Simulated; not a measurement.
## A low-energy model for SrNbO3 (Pm-3m): bands, U and J

It takes space group Pm-3m (No. 221, cubic). The conventional cell has a = 3.997 Å, b = 3.997 Å, c = 3.997 Å, α = 90.00°, β = 90.00°, γ = 90.00°. Sr has 12 O at 2.83 Å nearest. Nearest to Nb lie 6 O at 2.00 Å. O has 2 Nb at 2.00 Å and 4 Sr at 2.83 Å nearest. Farther neighbours and most contacts between anions are not listed.

- method: DFT, LDA, plane waves, PAW (and 1 further level or step)
- program: unnamed code
- settings of one run: cutoff 420 eV, 8×8×8 k-mesh, smearing width 0.08 eV, default PAW, coordination {"Nb": "octahedral"}, magnetic state non-magnetic by constraint
- cost: 3 runs, 40 s in all on 16 threads of Intel Xeon 6975P-C (Granite Rapids), shared host (the runs of this entry)
- notes:  Limits: no spin-orbit coupling. The bands cross the Fermi level under this constraint, which need not be the crystal’s state: magnetic order, correlation or a lattice distortion may open a gap.
- Nb t2g: U 2.95 eV, U′ 2.40 eV, J 0.27 eV, bare V 10.7 eV
- Nb t2g + anion p: U 4.77 eV, U′ 4.01 eV, J 0.41 eV, bare V 12.8 eV
- method: constrained RPA on non-magnetic LDA, 4×4×4 mesh, static; search for lower states off

For Nb t2g, screening cuts the on-site interaction from 10.73 eV to 2.95 eV (27 %), while J goes only from 0.38 eV to 0.27 eV: the monopole is screened far more than the multipoles. U − 2J differs from U′ by −0.005 eV, so the Kanamori relation holds well.

### SrVO3 (Pm-3m): Hubbard U and Hund's J by constrained RPA

It takes space group Pm-3m (No. 221, cubic). Conventional cell: a = 3.842 Å, b = 3.842 Å, c = 3.842 Å, α = 90.00°, β = 90.00°, γ = 90.00°. Nearest to Sr lie 12 O at 2.72 Å. V has 6 O at 1.92 Å nearest. O has 2 V at 1.92 Å and 4 Sr at 2.72 Å nearest. Farther neighbours and most contacts between anions are not listed.

* method: DFT, LDA, plane waves, PAW (and 1 further level or step)
* program: unnamed code
* settings of one run: cutoff 420 eV, 8×8×8 k-mesh, smearing width 0.08 eV, default PAW, coordination {"V": "octahedral"}, magnetic state non-magnetic by constraint
* cost: 3 runs, 31 s in all on 16 threads of Intel Xeon 6975P-C (Granite Rapids), shared host (the runs of this entry)
* notes: This run has no spin polarisation although its electron count is odd.  Limits: no spin polarisation; no spin-orbit coupling. The bands cross the Fermi level under this constraint, which need not be the crystal’s state: magnetic order, correlation or a lattice distortion may open a gap.
* V t2g: U 3.21 eV, U′ 2.35 eV, J 0.41 eV, bare V 16.2 eV
* V t2g + anion p: U 6.10 eV, U′ 4.90 eV, J 0.60 eV, bare V 19.7 eV
* method: constrained RPA on non-magnetic LDA, 4×4×4 mesh, static; search for lower states off

For V t2g, screening cuts the on-site interaction from 16.18 eV to 3.21 eV (20 %), while J goes only from 0.56 eV to 0.41 eV: the monopole is screened far more than the multipoles. U − 2J differs from U′ by +0.04 eV, so the Kanamori relation holds well.

## Screened interactions in SrMoO3 (Pm-3m)

Symmetry: Pm-3m, No. 221, cubic system. The conventional cell has a = 3.976 Å, b = 3.976 Å, c = 3.976 Å, α = 90.00°, β = 90.00°, γ = 90.00°. Nearest to Sr lie 12 O at 2.81 Å. Mo has 6 O at 1.99 Å nearest. O has 2 Mo at 1.99 Å and 4 Sr at 2.81 Å nearest. Farther neighbours and most contacts between anions are not listed.

```xyz
5
Lattice="0.0000 -3.9760 0.0000 0.0000 0.0000 3.9760 -3.9760 0.0000 0.0000" Properties=species:S:1:pos:R:3 pbc="T T T"
Sr    0.0000    0.0000    0.0000
Mo   -1.9880   -1.9880    1.9880
O     0.0000   -1.9880    1.9880
O    -1.9880   -1.9880    0.0000
O    -1.9880    0.0000    1.9880
```

| Property | Result |
| --- | --- |
| method | DFT, LDA, plane waves, PAW (and 1 further level or step) |
| program | unnamed code |
| settings of one run | cutoff 420 eV, 8×8×8 k-mesh, smearing width 0.08 eV, default PAW, coordination {"Mo": "octahedral"}, magnetic state non-magnetic by constraint |
| cost | 3 runs, 33 s in all on 16 threads of Intel Xeon 6975P-C (Granite Rapids), shared host (the runs of this entry) |
| notes | This run has no spin polarisation, although Mo can carry a moment.  Limits: no spin-orbit coupling. The bands cross the Fermi level under this constraint, which need not be the crystal’s state: magnetic order, correlation or a lattice distortion may open a gap. |
| Mo t2g | U 2.99 eV, U′ 2.38 eV, J 0.29 eV, bare V 11.6 eV |
| Mo t2g + anion p | U 4.97 eV, U′ 4.08 eV, J 0.45 eV, bare V 14.4 eV |
| method | constrained RPA on non-magnetic LDA, 4×4×4 mesh, static; search for lower states off |

For Mo t2g, screening cuts the on-site interaction from 11.63 eV to 2.99 eV (26 %), while J goes only from 0.41 eV to 0.29 eV: the monopole is screened far more than the multipoles. U − 2J differs from U′ by +0.03 eV, so the Kanamori relation holds well.

[Paths, hosts, dates, memory and timing lines, banners, echoed tables and standing remarks are left out of the program output.]

[Logs are printed without paths, hosts, clocks, repeated set-up lines and the standing remarks that a program may print on its own settings, such as how far it seeks lower states.]

[Runs of the session that timed out or met a known fault of the program may be left out.]

[Hosts, paths, dates, database ids (printed as entryN), source tags and the programs' standing remarks are cut or masked in the printed files.]
